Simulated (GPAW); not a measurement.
**H/Cu(111): work function by functional and basis**

Aim: the work function of both faces of H/Cu(111), and its spread over functionals and bases.

Main program and level: GPAW 26.7.0; GPAW, PAW setups; slab in vacuum, relaxation, in the first sound run; inputs show where later runs differ.

## Step 1: The starting structure

The cell holds 5 atoms: 4 Cu and 1 H. Cell: a = 2.553 Å, b = 2.553 Å, c = 23.883 Å, α = 90.0°, β = 90.0°, γ = 60.0°. Vacuum lies along c.

## Step 2: Relaxation

The atoms are relaxed first, since the surface dipole, and with it the work function, follows the positions of the outer layers. The lowest 2 atoms are held at bulk positions and keep their forces.

The input, run.py:

```python
import json
import numpy as np
from ase import Atoms
from ase.constraints import FixAtoms
from ase.optimize import BFGS
from gpaw import GPAW, PW

slab = Atoms(
    ['Cu', 'Cu', 'Cu', 'Cu', 'H'],
    positions=[
        [0.00000, 0.00000, 8.00000],
        [1.27633, 0.73689, 10.08423],
        [2.55266, 1.47378, 12.16847],
        [0.00000, 0.00000, 14.25270],
        [0.00000, 0.00000, 15.88270]],
    cell=[[2.55266, 0.0, 0.0], [1.27633, 2.21066, 0.0], [0.0, 0.0, 23.8827]],
    pbc=[True, True, False])

slab.calc = GPAW(mode=PW(500), xc='PBE', kpts={'size': (14, 14, 1), 'gamma': True},
                 occupations={'name': 'fermi-dirac', 'width': 0.1}, nbands='160%',
                 convergence={'density': 1e-05}, maxiter=200,
                 poissonsolver={'dipolelayer': 'xy'},
                 symmetry={'tolerance': 1e-3, 'extra_ids': [1, 1, 0, 0, 0]}, txt='slab.txt')
result = {}
slab.set_constraint(FixAtoms([0, 1]))
path = []
opt = BFGS(slab, maxstep=0.2)
opt.attach(lambda: path.append((slab.get_potential_energy(), slab.positions.tolist(), slab.get_forces().tolist())))
result['relaxed'] = bool(opt.run(fmax=0.03, steps=40))
result['path'] = path
energy = slab.get_potential_energy()
fermi = slab.calc.get_fermi_level()
v = slab.calc.get_electrostatic_potential().mean((0, 1)) - fermi
n = slab.calc.get_pseudo_density().mean((0, 1))
L = slab.cell[2, 2]
z = np.arange(len(v)) * L / len(v)
low, high = slab.positions[:, 2].min(), slab.positions[:, 2].max()
below, above = np.interp([low - 5.8, high + 5.8], z, v)
slopes = [np.interp(x, z, np.gradient(v, z)) for x in (low - 5.8, high + 5.8)]
eps = np.array([[slab.calc.get_eigenvalues(k, s) for k in range(len(slab.calc.get_ibz_k_points()))]
                for s in range(slab.calc.get_number_of_spins())]) - fermi
top, bottom = eps[eps < 0].max(), eps[eps > 0].min()
dipole = slab.get_dipole_moment()[2]
print(f'energy {energy:.4f} eV, Fermi level {fermi:.4f} eV, dipole {dipole:.5f} e A')
print(f'potential 5.8 A off the faces, from the Fermi level: lower {below:.4f} eV, upper {above:.4f} eV')
print(f'slope of the potential there: lower {slopes[0]:.5f}, upper {slopes[1]:.5f} eV/A')
print(f'nearest levels on the mesh: {top:.4f} and {bottom:.4f} eV')
print('magnetic moment', round(slab.get_magnetic_moment(), 3))
result.update(energy=energy, fermi=fermi, dipole=dipole, below=below, above=above, slopes=slopes, edges=[top, bottom],
              z=z.tolist(), v=v.tolist(), n=n.tolist(), positions=slab.positions.tolist(),
              forces=slab.get_forces(apply_constraint=False).tolist(), moments=slab.get_magnetic_moments().tolist())
json.dump(result, open('result.json', 'w'))
```

Run with:

```sh
$ OMP_NUM_THREADS=1 OPENBLAS_NUM_THREADS=1 python run.py
```

Log:

```text
Step          Energy          fmax
BFGS:    0      -16.288824        1.120096
BFGS:    1      -16.317274        0.882121
BFGS:    2      -16.351700        0.438917
BFGS:    3      -16.357662        0.132207
BFGS:    4      -16.358185        0.126615
BFGS:    5      -16.358627        0.099948
BFGS:    6      -16.359063        0.049210
BFGS:    7      -16.359247        0.031591
BFGS:    8      -16.359272        0.015370
energy -16.3312 eV, Fermi level -0.3890 eV, dipole -0.01763 e A
potential 5.8 A off the faces, from the Fermi level: lower 4.8481 eV, upper 5.4295 eV
slope of the potential there: lower -0.00027, upper 0.00015 eV/A
nearest levels on the mesh: -0.0148 and 0.1154 eV
magnetic moment 0.0
```

The job ended after 9.6 min (1 thread of Arm Neoverse V2, shared host; peak memory 0.23 GiB).

Step by step:

```tsv
step	energy less that of the first step (eV)	largest force (eV/Å)
1	0.0000	1.1201
2	-0.0285	0.8821
3	-0.0634	0.4389
4	-0.0692	0.1322
5	-0.0698	0.1266
6	-0.0703	0.0999
7	-0.0708	0.0492
8	-0.0710	0.0316
9	-0.0711	0.0154
```

The atoms that moved most (Å):

```tsv
atom	dx	dy	dz	length
Cu4	0.000	0.000	0.062	0.062
H5	0.000	0.000	-0.061	0.061
Cu3	0.000	0.000	0.021	0.021
```

Final coordinates:

```xyz
5
Lattice="2.5527 0.0000 0.0000 1.2763 2.2107 0.0000 0.0000 0.0000 23.8827" Properties=species:S:1:pos:R:3
Cu    0.0000    0.0000    8.0000
Cu    1.2763    0.7369   10.0842
Cu    2.5527    1.4738   12.1896
Cu    0.0000    0.0000   14.3145
H     0.0000    0.0000   15.8222
```

This step gave:

```yaml
dipole_along_the_normal: -0.01763 e·Å
levels_nearest_the_fermi_level_on_the_mesh: -0.01475, 0.1154 eV from the Fermi level
upper_work_function: 5.429 eV
lower_work_function: 4.848 eV
```

The electrostatic potential energy of an electron (without an applied field's), less the Fermi level, planar mean oscillates, so the rows of the table below give means over windows of 1 Å about each position, cut where the curve ends. Its maxima inside the range that stand out by 2 % of the span (Å: eV): 9.1: 0.0333, 11.2: 0.147, 13.3: 0.157, 15.5: 2.03. Its minima: 8.0: -18.8, 10.1: -19.0, 12.2: -18.9, 14.3: -19.1, 15.8: 0.671.

Electrostatic potential energy of an electron (without an applied field's), less the Fermi level, planar mean against z; means over each step:

```tsv
z (Å)	electrostatic potential energy of an electron (without an applied field's), less the Fermi level, planar mean (eV)
0	4.96
1	4.85
2	4.85
3	4.85
4	4.85
5	4.82
6	4.52
7	0.567
8	-14.0
9	-1.98
10	-14.0
11	-2.27
12	-13.2
13	-3.21
14	-11.8
15	-4.16
16	2.34
17	5.17
18	5.42
19	5.43
20	5.43
21	5.43
22	5.43
23	5.43
```

Pseudo valence density, planar mean against z:

z (Å), pseudo valence density, planar mean (e/Å³) and a bar:
```
      4.5       0.00 
      5.0       0.00 
      5.5       0.00 
      6.0       0.01 
      6.5       0.03 
      7.0       0.13 ##
      7.5       0.64 ########
      8.0       2.37 ##############################
      8.5       0.68 #########
      9.0       0.25 ###
      9.5       0.49 ######
     10.0       2.19 ############################
     10.5       0.86 ###########
     11.0       0.26 ###
     11.5       0.37 #####
     12.0       1.88 ########################
     12.5       1.32 #################
     13.0       0.29 ####
     13.5       0.28 ####
     14.0       1.28 ################
     14.5       1.85 ########################
     15.0       0.37 #####
     15.5       0.22 ###
     16.0       0.16 ##
     16.5       0.04 #
     17.0       0.01 
     17.5       0.00 
     18.0       0.00 
     18.5       0.00
```

The relaxation lowered the energy of the cell by 0.0711 eV (energies extrapolated to zero smearing; the optimiser's log prints free energies). The largest force left on a free atom is 0.015 eV/Å.

## Step 3: Plane waves, PBE

The work function is the vacuum plateau of the electrostatic potential less the Fermi level; a dipole layer lets the two faces have plateaus of their own.

This step: GPAW, PAW setups; slab in vacuum (GPAW 26.7.0).

run.py, as its differences from that of step 2:

```diff
@@ -3,4 +3,2 @@
 from ase import Atoms
-from ase.constraints import FixAtoms
-from ase.optimize import BFGS
 from gpaw import GPAW, PW
@@ -12,5 +10,5 @@
         [1.27633, 0.73689, 10.08423],
-        [2.55266, 1.47378, 12.16847],
-        [0.00000, 0.00000, 14.25270],
-        [0.00000, 0.00000, 15.88270]],
+        [2.55266, 1.47378, 12.18960],
+        [0.00000, -0.00000, 14.31454],
+        [-0.00000, -0.00000, 15.82219]],
     cell=[[2.55266, 0.0, 0.0], [1.27633, 2.21066, 0.0], [0.0, 0.0, 23.8827]],
@@ -22,10 +20,4 @@
                  poissonsolver={'dipolelayer': 'xy'},
-                 symmetry={'tolerance': 1e-3, 'extra_ids': [1, 1, 0, 0, 0]}, txt='slab.txt')
+                 symmetry={'tolerance': 1e-3}, txt='slab.txt')
 result = {}
-slab.set_constraint(FixAtoms([0, 1]))
-path = []
-opt = BFGS(slab, maxstep=0.2)
-opt.attach(lambda: path.append((slab.get_potential_energy(), slab.positions.tolist(), slab.get_forces().tolist())))
-result['relaxed'] = bool(opt.run(fmax=0.03, steps=40))
-result['path'] = path
 energy = slab.get_potential_energy()
```

Log:

```text
energy -16.3312 eV, Fermi level -0.3891 eV, dipole -0.01774 e A
potential 5.8 A off the faces, from the Fermi level: lower 4.8484 eV, upper 5.4293 eV
slope of the potential there: lower -0.00024, upper 0.00010 eV/A
nearest levels on the mesh: -0.0148 and 0.1154 eV
magnetic moment 0.0
```

It took 1.8 min on 1 thread; peak memory 0.22 GiB.

This step gave:

```
dipole along the normal                    : -0.01774 e·Å
levels nearest the Fermi level on the mesh : -0.01476, 0.1154 eV from the Fermi level
```

The electrostatic potential energy of an electron (without an applied field's), less the Fermi level, planar mean oscillates, so the rows of the table below give means over windows of 1 Å about each position, cut where the curve ends. Its maxima inside the range that stand out by 2 % of the span (Å: eV): 9.1: 0.0335, 11.2: 0.147, 13.3: 0.157, 15.5: 2.03. Its minima: 8.0: -18.8, 10.1: -19.0, 12.2: -18.9, 14.3: -19.1, 15.8: 0.671.

Electrostatic potential energy of an electron (without an applied field's), less the Fermi level, planar mean against z; means over each step:

(Unchanged from step 2.)

The pseudo valence density, planar mean oscillates, so the rows of the table below give means over windows of 2.1 Å about each position, cut where the curve ends. Its maxima inside the range that stand out by 2 % of the span (Å: e/Å³): 8.0: 2.42, 10.1: 2.40, 12.2: 2.41, 14.3: 2.43. Its minima: 9.0: 0.245, 11.1: 0.238, 13.2: 0.234.

Pseudo valence density, planar mean against z; means over each step:

```tsv
z (Å)	pseudo valence density, planar mean (e/Å³)
3.15	1.8e-5
5.25	0.00366
7.35	0.793
9.45	0.935
11.55	0.926
13.65	0.913
15.75	0.224
17.85	0.00276
19.95	4.1e-6
```

The potential is flat to 2.4e-4 eV/Å where it is read, so the vacuum is wide enough.

## Step 4: Self-consistent run: xc = "LDA"

The same geometry under LDA, to see how far the functional moves the levels against the vacuum.

run.py, as its differences from that of step 3:

```diff
@@ -16,3 +16,3 @@
 
-slab.calc = GPAW(mode=PW(500), xc='PBE', kpts={'size': (14, 14, 1), 'gamma': True},
+slab.calc = GPAW(mode=PW(500), xc='LDA', kpts={'size': (14, 14, 1), 'gamma': True},
                  occupations={'name': 'fermi-dirac', 'width': 0.1}, nbands='160%',
```

Log:

```text
energy -20.1317 eV, Fermi level -0.6617 eV, dipole -0.00772 e A
potential 5.8 A off the faces, from the Fermi level: lower 5.2102 eV, upper 5.4698 eV
slope of the potential there: lower -0.00018, upper 0.00007 eV/A
nearest levels on the mesh: -0.0139 and 0.1102 eV
magnetic moment 0.0
```

It took 93 s on 1 thread; peak memory 0.22 GiB.

This step gave:

* dipole along the normal: -0.007724 e·Å
* levels nearest the Fermi level on the mesh: -0.01385, 0.1102 eV from the Fermi level
* upper work function: 5.470 eV
* lower work function: 5.210 eV

The electrostatic potential energy of an electron (without an applied field's), less the Fermi level, planar mean oscillates, so the rows of the table below give means over windows of 2.1 Å about each position, cut where the curve ends. Its maxima inside the range that stand out by 2 % of the span (Å: eV): 9.1: 0.509, 11.2: 0.617, 13.3: 0.622, 15.5: 2.16. Its minima: 8.0: -18.4, 10.1: -18.5, 12.2: -18.5, 14.3: -18.7, 15.9: 0.669.

Electrostatic potential energy of an electron (without an applied field's), less the Fermi level, planar mean against z; means over each step:

```tsv
z (Å)	electrostatic potential energy of an electron (without an applied field's), less the Fermi level, planar mean (eV)
1.05	5.22
3.15	5.21
5.25	5.12
7.35	-5.19
9.45	-7.58
11.55	-7.45
13.65	-7.44
15.75	1.25
17.85	5.42
19.95	5.47
22.05	5.47
```

The pseudo valence density, planar mean oscillates, so the rows of the table below give means over windows of 2.1 Å about each position, cut where the curve ends. Its maxima inside the range that stand out by 2 % of the span (Å: e/Å³): 8.0: 2.42, 10.1: 2.40, 12.2: 2.40, 14.3: 2.43. Its minima: 9.0: 0.245, 11.1: 0.238, 13.2: 0.234.

Pseudo valence density, planar mean against z; means over each step:

z (Å), pseudo valence density, planar mean (e/Å³) and a bar:
```
     3.15       0.00 
     5.25       0.00 
     7.35       0.79 #########################
     9.45       0.93 ##############################
    11.55       0.93 ##############################
    13.65       0.91 #############################
    15.75       0.22 #######
    17.85       0.00 
    19.95       0.00
```

Force by atom:

```tsv
atom	x (eV/Å)	y (eV/Å)	z (eV/Å)	size
Cu1	0.000	0.000	0.472	0.472
Cu2	0.000	0.000	0.008	0.008
Cu3	0.000	0.000	-0.016	0.016
Cu4	0.000	0.000	-0.257	0.257
H5	0.000	0.000	-0.204	0.204
```

The upper face's work function is 5.470 eV, against 5.429 eV in the first plane-wave PBE run at this geometry.

## Step 5: Self-consistent run: xc = "vdW-DF2"

The same geometry under vdW-DF2, to see how far the functional moves the levels against the vacuum (the van der Waals functionals take revPBE setups).

run.py, as its differences from that of step 4:

```diff
@@ -16,3 +16,3 @@
 
-slab.calc = GPAW(mode=PW(500), xc='LDA', kpts={'size': (14, 14, 1), 'gamma': True},
+slab.calc = GPAW(mode=PW(500), xc='vdW-DF2', kpts={'size': (14, 14, 1), 'gamma': True},
                  occupations={'name': 'fermi-dirac', 'width': 0.1}, nbands='160%',
```

Log:

```text
energy -240.5609 eV, Fermi level -0.6569 eV, dipole -0.02850 e A
potential 5.8 A off the faces, from the Fermi level: lower 5.1653 eV, upper 6.0913 eV
slope of the potential there: lower -0.00049, upper 0.00007 eV/A
nearest levels on the mesh: -0.0292 and 0.0001 eV
magnetic moment 0.0
```

It took 2.2 min on 1 thread; peak memory 0.35 GiB.

Numbers from this step:

```
dipole along the normal                    : -0.02850 e·Å
levels nearest the Fermi level on the mesh : -0.02917, 1.45e-4 eV from the Fermi level
upper work function                        : 6.091 eV
lower work function                        : 5.165 eV
```

The electrostatic potential energy of an electron (without an applied field's), less the Fermi level, planar mean oscillates, so the rows of the table below give means over windows of 1 Å about each position, cut where the curve ends. Its maxima inside the range that stand out by 2 % of the span (Å: eV): 9.1: -0.293, 11.2: -0.177, 13.3: -0.161, 15.5: 2.17. Its minima: 8.0: -18.8, 10.1: -19.0, 12.2: -18.9, 14.3: -19.1, 15.8: 1.02.

The electrostatic potential energy of an electron (without an applied field's), less the Fermi level, planar mean by z; means over each step:

z (Å), electrostatic potential energy of an electron (without an applied field's), less the Fermi level, planar mean (eV) and a bar from the least value:
```
        0        5.3 #############################
        1        5.2 #############################
        2        5.2 #############################
        3        5.2 #############################
        4        5.2 #############################
        5        5.1 #############################
        6        4.8 ############################
        7        0.7 ######################
        8      -14.0 
        9       -2.2 ##################
       10      -14.1 
       11       -2.5 #################
       12      -13.3 #
       13       -3.4 ################
       14      -11.8 ###
       15       -4.2 ###############
       16        2.8 #########################
       17        5.8 ##############################
       18        6.1 ##############################
       19        6.1 ##############################
       20        6.1 ##############################
       21        6.1 ##############################
       22        6.1 ##############################
       23        6.1 ##############################
```

The upper face's work function is 6.091 eV, against 5.429 eV in the first plane-wave PBE run at this geometry.

## Step 6: OptPBE vdW: xc = "optPBE-vdW"

The same geometry under optPBE-vdW, to see how far the functional moves the levels against the vacuum (the van der Waals functionals take revPBE setups).

run.py, as its differences from that of step 5:

```diff
@@ -16,3 +16,3 @@
 
-slab.calc = GPAW(mode=PW(500), xc='vdW-DF2', kpts={'size': (14, 14, 1), 'gamma': True},
+slab.calc = GPAW(mode=PW(500), xc='optPBE-vdW', kpts={'size': (14, 14, 1), 'gamma': True},
                  occupations={'name': 'fermi-dirac', 'width': 0.1}, nbands='160%',
```

Log:

```text
energy -59.0774 eV, Fermi level -0.5316 eV, dipole -0.02370 e A
potential 5.8 A off the faces, from the Fermi level: lower 4.9913 eV, upper 5.7633 eV
slope of the potential there: lower -0.00024, upper 0.00006 eV/A
nearest levels on the mesh: -0.0218 and 0.1106 eV
magnetic moment 0.0
```

The job ended after 1.7 min (1 thread; peak memory 0.35 GiB).

Numbers from this step:

* dipole along the normal: -0.02370 e·Å
* levels nearest the Fermi level on the mesh: -0.02185, 0.1106 eV from the Fermi level
* upper work function: 5.763 eV
* lower work function: 4.991 eV

The electrostatic potential energy of an electron (without an applied field's), less the Fermi level, planar mean oscillates, so the rows of the table below give means over windows of 1 Å about each position, cut where the curve ends. Its maxima inside the range that stand out by 2 % of the span (Å: eV): 9.1: -0.105, 11.2: 0.0171, 13.3: 0.0277, 15.5: 2.09. Its minima: 8.0: -18.7, 10.1: -18.9, 12.2: -18.8, 14.3: -19.0, 15.8: 0.831.

Electrostatic potential energy of an electron (without an applied field's), less the Fermi level, planar mean against z; means over each step:

```tsv
z (Å)	electrostatic potential energy of an electron (without an applied field's), less the Fermi level, planar mean (eV)
0	5.14
1	4.99
2	4.99
3	4.99
4	4.99
5	4.96
6	4.61
7	0.580
8	-14.0
9	-2.09
10	-14.0
11	-2.36
12	-13.1
13	-3.29
14	-11.7
15	-4.14
16	2.54
17	5.48
18	5.75
19	5.76
20	5.76
21	5.76
22	5.76
23	5.76
```

The upper face's work function is 5.763 eV, against 5.429 eV in the first plane-wave PBE run at this geometry.

## Step 7: Self-consistent run: xc = "revPBE"

The same geometry under revPBE, to see how far the functional moves the levels against the vacuum.

run.py, as its differences from that of step 6:

```diff
@@ -16,3 +16,3 @@
 
-slab.calc = GPAW(mode=PW(500), xc='optPBE-vdW', kpts={'size': (14, 14, 1), 'gamma': True},
+slab.calc = GPAW(mode=PW(500), xc='revPBE', kpts={'size': (14, 14, 1), 'gamma': True},
                  occupations={'name': 'fermi-dirac', 'width': 0.1}, nbands='160%',
```

Log:

```text
energy -14.6988 eV, Fermi level -0.2936 eV, dipole -0.02101 e A
potential 5.8 A off the faces, from the Fermi level: lower 4.6977 eV, upper 5.3834 eV
slope of the potential there: lower -0.00025, upper 0.00014 eV/A
nearest levels on the mesh: -0.0162 and 0.1187 eV
magnetic moment 0.0
```

Elapsed: 2 min, on 1 thread; peak memory 0.23 GiB.

This step gave:

```yaml
dipole_along_the_normal: -0.02101 e·Å
levels_nearest_the_fermi_level_on_the_mesh: -0.01616, 0.1187 eV from the Fermi level
upper_work_function: 5.383 eV
lower_work_function: 4.698 eV
```

The upper face's work function is 5.383 eV, against 5.429 eV in the first plane-wave PBE run at this geometry.

(Part 1 of 2 ends here.)

[Logs are printed without paths, hosts, clocks, repeated set-up lines and the standing remarks that a program may print on its own settings, such as how far it seeks lower states.]

[Hosts, paths, dates, database ids (printed as entryN), source tags and the programs' standing remarks are cut or masked in the printed files.]
